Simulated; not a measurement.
# Screened interactions in RuCl2 (1T sheet), part 2 of 3

Wanted: the parameters of a Hubbard-Kanamori model for RuCl2 (1T sheet).

Non-magnetic LDA, then constrained RPA, plane waves, PAW.

So far. Step 2 (LDA bands and orbital weights): The gap is indirect, with the least direct gap 0.02 eV higher. Step 3 (Constrained RPA: Ru eg, bands c1 to c2, 6×6×1 mesh …): On the Ru eg shell, screening brings the on-site interaction from 10.1 eV down to U = 2.43 eV.

**4. Constrained RPA: Ru t2g, bands v3 to v1, 6×6×1 mesh, medium accuracy**

Level of this step: constrained RPA on LDA, plane waves, PAW.

input.yaml reads:

```yaml
crystal:
  lattice:
    - [0.0, 2.48539647, 2.48539647]
    - [2.48539647, -2.48539647, 0.0]
    - [17.38503569, 17.38503569, -17.38503569]
  atoms:
    - { symbol: Ru, position: [0.0, 0.0, 0.3180797022] }
    - { symbol: Cl, position: [0.3333333333, 0.6666666667, 0.3575110389] }
    - { symbol: Cl, position: [0.6666666667, 0.3333333333, 0.2786483655] }
  periodic: [true, true, false]
kpoints:
  mp_grid: { grid: [12, 12, 1] }
hamiltonian:
  xc: lda
scf:
  occupations: { method: gaussian, width: 0.08 }
  n_extra_bands: 19
  max_iter: 150
  lower_state_search: "off"
output:
  crpa:
    kmesh: [6, 6, 1]
    target_bands: [v3, v1]
    projections: [{ species: Ru, l: d, shell: 4, orbitals: [dxz, dyz, dxy] }]
  local_orbitals:
    kmesh: [12, 12, 1]
    orbitals: [{ species: Ru, l: d, shell: 4, orbitals: [dxz, dyz, dxy] }]
    window: { bands: [v3, v1] }
    seedname: lo
```

Launch:

```console
dft run input.yaml --threads 4 --pin off --max-ram 14745MiB --backend cpu --events-out ev --progress --plain --runs-dir out
```

Numbers of over 12 decimals in the logs are rounded to 6 here.

Output:

```text
[...]
Crystal: 3 atoms, lattice volume = 322.172 Å³
Basis set: ecut = 420 eV, 6239 PW (Γ)
Bands: 34, of which v1, the nominal top of the filled ones, is band 15 counted from 1 (14 counted from 0)
Symmetry: 12 space group operations
[...]
k-points: 19 of 144
[...]
SCF iter   1: F=—  HF=-7847.272398 eV  |F-HF|=—  |Δ(HF+E_count)|=         —  Δρ=4.26e-3  dr2=3.44e-2  ethr=1.77e-3  ⟨swp⟩=10.6  Hψ=4907  notcnv=0  defer=154
[...]
SCF iter   7: F=-7847.263472 eV  HF=-7847.263472 eV  |F-HF|=2.70e-8  |Δ(HF+E_count)|=   1.16e-6  Δρ=3.99e-6  dr2=2.58e-8  ethr=3.33e-10  ⟨swp⟩=21.7  Hψ=5773  notcnv=0
SCF 1 converged in 7 iterations: F = -7847.263472 eV  dr2 = 2.58e-8
[...]
cRPA screening: q 1/36
cRPA screening: q 2/36
cRPA screening: q 8/36 (q-point 3)
cRPA screening: q 14/36 (q-point 4)
cRPA screening: q 17/36 (q-point 8)
cRPA screening: q 23/36 (q-point 9)
cRPA screening: q 35/36 (q-point 15)
SCF converged after 7 iterations
Free energy (F): -7847.263472 eV
[...]
Internal energy: -7847.263472 eV  (E = F + TS)
E sigma→0 (E₀):  -7847.263472 eV
Fermi energy:    -4.440842 eV
[...]
--- Band table (eV; the first three rows and the last of 19) ---
  k-point 0: bands = [... 11 lower, -8.5964, -6.5424, -6.5424, -5.1432, -3.0114, -3.0114, -1.2157 (-1.2157°), -0.4740 (-0.4755°), ... 15 higher]
  k-point 1: bands = [... 11 lower, -8.7385, -6.4339, -6.3516, -5.1041, -3.2832, -3.0872, -1.0158 (-1.0159°), -0.3380 (-0.3399°), ... 15 higher]
  k-point 2: bands = [... 11 lower, -8.5477, -6.3130, -5.9665, -5.0373, -3.7205, -3.2420, -0.5065 (-0.5066°), -0.0211 (-0.0228°), ... 15 higher]
  k-point 18: bands = [... 11 lower, -9.8587, -6.0887, -5.3004, -5.3004, -3.4650, -3.4650, 2.3886, 2.7202, ... 15 higher]
  ° read free of the cell's end (the report's vacuum.weakly_bound_levels)
[...]
χ-basis size per q: N_G = 1150..1180
[...]
Site 0, 4D, 3 of 5 d orbitals (Wannier functions 1, 2, 3; wannier90's mr 2, 3, 5):
      screened: U = 2.8816 eV, U' = 2.2248 eV, J = 0.3043 eV
      screened, to within: U = 9.3e-3 eV, U' = 9.3e-3 eV, J = 6.2e-4 eV
      bare: V = 12.4524 eV, V' = 11.4787 eV, J = 0.4541 eV
[...]
```

It took 95 s on 4 threads of Arm Neoverse V1, shared host; peak memory 1.7 GiB; 6 min of CPU time.

This step gave:

```
U                                                 : 2.882 eV
U prime (inter-orbital)                           : 2.225 eV
J                                                 : 0.3043 eV
bare V                                            : 12.45 eV
bare J                                            : 0.4541 eV
stated bound on U                                 : 0.009275 eV
U over bare V                                     : 0.2314
electrons in the window                           : 6
head of the constrained inverse dielectric matrix : 0.5870
least eigenvalue of the projection's overlap      : 0.7031
target functions                                  : 3
bands in the sums                                 : 30
r.m.s. miss of the model bands                    : 3.29e-4 eV
width of the target bands                         : 1.515 eV
weight of the projected orbitals in the window    : 0.8685
```

On the Ru t2g shell, screening brings the on-site interaction from 12.5 eV down to U = 2.88 eV.

Kanamori averages over each shell's functions. Crpa shells, by row:

```tsv
site	element	shell	orbitals	U (eV)	U' (eV)	J (eV)	bare V (eV)	bare V' (eV)	bare J (eV)	bound on U (eV)
1	Ru	4D	3	2.882	2.225	0.3043	12.45	11.48	0.4541	0.009275
```

Density-density elements U_iijj, eV. U matrix, by row:

```tsv
orbital	Ru1 dxz	Ru1 dyz	Ru1 dxy
Ru1 dxz	2.882	2.225	2.225
Ru1 dyz	2.225	2.882	2.225
Ru1 dxy	2.225	2.225	2.882
```

Exchange elements U_ijji, eV. J matrix, by row:

```tsv
orbital	Ru1 dxz	Ru1 dyz	Ru1 dxy
Ru1 dxz	-	0.304	0.304
Ru1 dyz	0.304	-	0.304
Ru1 dxy	0.304	0.304	-
```

Projected local orbitals of the target window. The electronic bands at the labelled points (eV, zero at the Fermi level; # counts the bands kept):

```tsv
point	#1	#2	#3
Γ	-2.10	-2.10	-0.70
halfway	-1.84	-1.21	-0.61
M	-1.94	-1.14	-1.00
halfway	-1.66	-1.06	-0.96
K	-1.65	-0.86	-0.86
halfway	-1.52	-1.24	-0.72
Γ	-2.10	-2.10	-0.70
```

The same for Kohn-Sham, solved directly:

```tsv
point	#1	#2	#3
Γ	-2.10	-2.10	-0.70
M	-1.94	-1.14	-1.00
K	-1.65	-0.86	-0.86
Γ	-2.10	-2.10	-0.70
```

The first set of electronic bands as a text plot (rows in eV):

```
   -0.6 |   ********                                  *******
   -0.7 |***        **                                       ****
   -0.7 |                                           **
   -0.8 |             **
   -0.9 |               **           **********
   -0.9 |                          ** **   **  *****
   -1.0 |                 ********* **
   -1.1 |                         **         *******
   -1.1 |           **************
   -1.2 |         **
   -1.2 |                                           **
   -1.3 |
   -1.4 |       **
   -1.4 |                                      *****  ***
   -1.5 |                                    **     **
   -1.6 |                                             ***
   -1.6 |     **                    *********            **
   -1.7 |                         **                     **
   -1.8 |
   -1.8 |   **    **            **                         **
   -1.9 |     ****  ******     *                           **
   -1.9 |   **            *****
   -2.0 | **                                                 ***
   -2.1 |***                                                    *
         Γ                   M           K                      Γ
```

Onsite levels, by row:

```tsv
orbital	level less Fermi level (eV)
Ru1 dxz	-1.244
Ru1 dyz	-1.244
Ru1 dxy	-1.244
```

Largest distinct elements between sites. Hoppings, by row:

```tsv
from	to	cell	distance (Å)	t (eV)
Ru1 dxy	Ru1 dxy	0 1 0	3.515	-0.1648
Ru1 dyz	Ru1 dxz	0 1 0	3.515	0.1205
Ru1 dxz	Ru1 dxz	2 2 0	7.03	-0.0942
Ru1 dyz	Ru1 dxz	1 1 0	3.515	0.0508
Ru1 dxz	Ru1 dxz	1 0 0	3.515	0.0494
Ru1 dxz	Ru1 dxy	-1 -2 0	6.088	0.0314
Ru1 dyz	Ru1 dxz	2 2 0	7.03	0.0089
Ru1 dxy	Ru1 dxy	-1 -2 0	6.088	-0.0088
Ru1 dxz	Ru1 dxz	3 3 0	10.54	-0.0056
Ru1 dxz	Ru1 dxy	-3 -2 0	9.3	-0.0042
Ru1 dxz	Ru1 dxy	1 3 0	9.3	0.0032
Ru1 dxy	Ru1 dxy	0 -4 0	14.06	-0.0032
```

**5. Constrained RPA: Ru d, bands v3 to c2, 6×6×1 mesh, medium accuracy**

input.yaml, the sections that differ from step 4:

```yaml
output:
  crpa:
    kmesh: [6, 6, 1]
    target_bands: [v3, c2]
    projections: [{ species: Ru, l: d, shell: 4 }]
  local_orbitals:
    kmesh: [12, 12, 1]
    orbitals: [{ species: Ru, l: d, shell: 4 }]
    window: { bands: [v3, c2] }
    seedname: lo
# crystal, kpoints, hamiltonian, scf: as in step 4
```

Output:

```text
[...]
Crystal: 3 atoms, lattice volume = 322.172 Å³
Basis set: ecut = 420 eV, 6239 PW (Γ)
Bands: 34, of which v1, the nominal top of the filled ones, is band 15 counted from 1 (14 counted from 0)
Symmetry: 12 space group operations
[...]
k-points: 19 of 144
[...]
SCF iter   1: F=—  HF=-7847.272398 eV  |F-HF|=—  |Δ(HF+E_count)|=         —  Δρ=4.26e-3  dr2=3.44e-2  ethr=1.77e-3  ⟨swp⟩=10.6  Hψ=4907  notcnv=0  defer=154
[...]
SCF iter   7: F=-7847.263472 eV  HF=-7847.263472 eV  |F-HF|=2.70e-8  |Δ(HF+E_count)|=   1.16e-6  Δρ=3.99e-6  dr2=2.58e-8  ethr=3.33e-10  ⟨swp⟩=21.7  Hψ=5773  notcnv=0
SCF 1 converged in 7 iterations: F = -7847.263472 eV  dr2 = 2.58e-8
[...]
cRPA screening: q 1/36
cRPA screening: q 2/36
cRPA screening: q 8/36 (q-point 3)
cRPA screening: q 14/36 (q-point 4)
cRPA screening: q 17/36 (q-point 8)
cRPA screening: q 23/36 (q-point 9)
cRPA screening: q 35/36 (q-point 15)
SCF converged after 7 iterations
Free energy (F): -7847.263472 eV
[...]
Internal energy: -7847.263472 eV  (E = F + TS)
E sigma→0 (E₀):  -7847.263472 eV
Fermi energy:    -4.440842 eV
[...]
--- Band table (eV; the first three rows and the last of 19) ---
  k-point 0: bands = [... 11 lower, -8.5964, -6.5424, -6.5424, -5.1432, -3.0114, -3.0114, -1.2157 (-1.2157°), -0.4740 (-0.4755°), ... 15 higher]
  k-point 1: bands = [... 11 lower, -8.7385, -6.4339, -6.3516, -5.1041, -3.2832, -3.0872, -1.0158 (-1.0159°), -0.3380 (-0.3399°), ... 15 higher]
  k-point 2: bands = [... 11 lower, -8.5477, -6.3130, -5.9665, -5.0373, -3.7205, -3.2420, -0.5065 (-0.5066°), -0.0211 (-0.0228°), ... 15 higher]
  k-point 18: bands = [... 11 lower, -9.8587, -6.0887, -5.3004, -5.3004, -3.4650, -3.4650, 2.3886, 2.7202, ... 15 higher]
  ° read free of the cell's end (the report's vacuum.weakly_bound_levels)
[...]
χ-basis size per q: N_G = 1150..1180
[...]
Site 0, 4D, 5 of 5 d orbitals (Wannier functions 1, 2, 3, 4, 5; wannier90's mr 1, 2, 3, 4, 5):
      screened: U = 4.1538 eV, U' = 3.5002 eV, J = 0.3006 eV
      screened d-shell averages: U_bar = F0 = 3.6309 eV, J_bar = 0.4313 eV
      screened, to within: U = 8.0e-3 eV, U' = 8.0e-3 eV, J = 4.2e-4 eV
      screened d-shell averages, to within: U_bar = 7.3e-3 eV, J_bar = 6.0e-4 eV
      bare: V = 12.2134 eV, V' = 11.2723 eV, J = 0.4065 eV
      bare d-shell averages: V_bar = F0 = 11.4605 eV, J_bar = 0.5948 eV
[...]
```

It took 3.6 min on 4 threads; peak memory 1.8 GiB.

This step gave:

- U: 4.154 eV
- U prime (inter-orbital): 3.500 eV
- J: 0.3006 eV
- bare V: 12.21 eV
- bare J: 0.4065 eV
- stated bound on U: 0.007938 eV
- U over bare V: 0.3401
- electrons in the window: 6
- head of the constrained inverse dielectric matrix: 0.7154
- least eigenvalue of the projection's overlap: 0.5487
- target functions: 5
- bands in the sums: 34
- r.m.s. miss of the model bands: 3.05e-4 eV
- width of the target bands: 3.598 eV
- weight of the projected orbitals in the window: 0.7619

On the Ru d shell, screening brings the on-site interaction from 12.2 eV down to U = 4.15 eV.

Kanamori averages over each shell's functions. Crpa shells, by row:

```tsv
site	element	shell	orbitals	U (eV)	U' (eV)	J (eV)	bare V (eV)	bare V' (eV)	bare J (eV)	bound on U (eV)
1	Ru	4D	5	4.154	3.5	0.3006	12.21	11.27	0.4065	0.007938
```

Density-density elements U_iijj, eV. U matrix, by row:

```tsv
orbital	Ru1 dz2	Ru1 dxz	Ru1 dyz	Ru1 dx2-y2	Ru1 dxy
Ru1 dz2	3.796	3.555	3.555	3.146	3.331
Ru1 dxz	3.555	4.392	3.658	3.406	3.658
Ru1 dyz	3.555	3.658	4.392	3.406	3.658
Ru1 dx2-y2	3.146	3.406	3.406	3.796	3.63
Ru1 dxy	3.331	3.658	3.658	3.63	4.392
```

Exchange elements U_ijji, eV. J matrix, by row:

```tsv
orbital	Ru1 dz2	Ru1 dxz	Ru1 dyz	Ru1 dx2-y2	Ru1 dxy
Ru1 dz2	-	0.237	0.237	0.325	0.333
Ru1 dxz	0.237	-	0.355	0.301	0.355
Ru1 dyz	0.237	0.355	-	0.301	0.355
Ru1 dx2-y2	0.325	0.301	0.301	-	0.205
Ru1 dxy	0.333	0.355	0.355	0.205	-
```

Projected local orbitals of the target window. Electronic bands along the path, in eV, zero at the Fermi level; v1 is the highest filled band, c1 the lowest empty one:

```tsv
point	v3	v2	v1	c1	c2
Γ	-2.10	-2.10	-0.70	1.43	1.43
halfway	-1.84	-1.21	-0.61	0.59	1.12
M	-1.94	-1.14	-1.00	1.40	1.50
halfway	-1.66	-1.06	-0.96	1.03	1.33
K	-1.65	-0.86	-0.86	0.98	0.98
halfway	-1.52	-1.24	-0.72	0.75	0.81
Γ	-2.10	-2.10	-0.70	1.43	1.43
```

The same for Kohn-Sham, solved directly:

```tsv
point	v3	v2	v1	c1	c2
Γ	-2.10	-2.10	-0.70	1.43	1.43
M	-1.94	-1.14	-1.00	1.40	1.50
K	-1.65	-0.86	-0.86	0.98	0.98
Γ	-2.10	-2.10	-0.70	1.43	1.43
```

The first set of electronic bands as a text plot (rows in eV):

```
    1.4 |+++              +++++++++                          ++++
    1.3 | ++++++      ++++     +++ ++        ++            +++++
    1.1 |   ++  ++++++            +  +++   ++  +++       ++
    1.0 |             ++           ++++++++       ++       ++
    0.8 |     ++                           ++++     +++++++
    0.7 |       ++  ++                         +++++  +++
    0.5 |         ++
    0.4 |
    0.2 |
    0.1 |
   -0.1 |
   -0.2 |
   -0.4 |
   -0.5 |       **                                       **
   -0.7 |*******  ****                              *****  ******
   -0.8 |             ****           **********
   -1.0 |                 **************   **  *****
   -1.1 |           ****************         *******
   -1.3 |         **                                **
   -1.4 |       **                             *****  ***
   -1.6 |     **                    ***********     *******
   -1.7 |                       ****                     **
   -1.9 |   ********************                           **
   -2.0 |*****                                               ****
         Γ                   M           K                      Γ
```

[end of part 2 of 3]

[Paths, hosts, dates, memory and timing lines, banners, echoed tables and standing remarks are left out of the program output.]

[Logs are printed without paths, hosts, clocks, repeated set-up lines and the standing remarks that a program may print on its own settings, such as how far it seeks lower states.]

[Runs of the session that timed out or met a known fault of the program may be left out.]

[Hosts, paths, dates, database ids (printed as entryN), source tags and the programs' standing remarks are cut or masked in the printed files.]
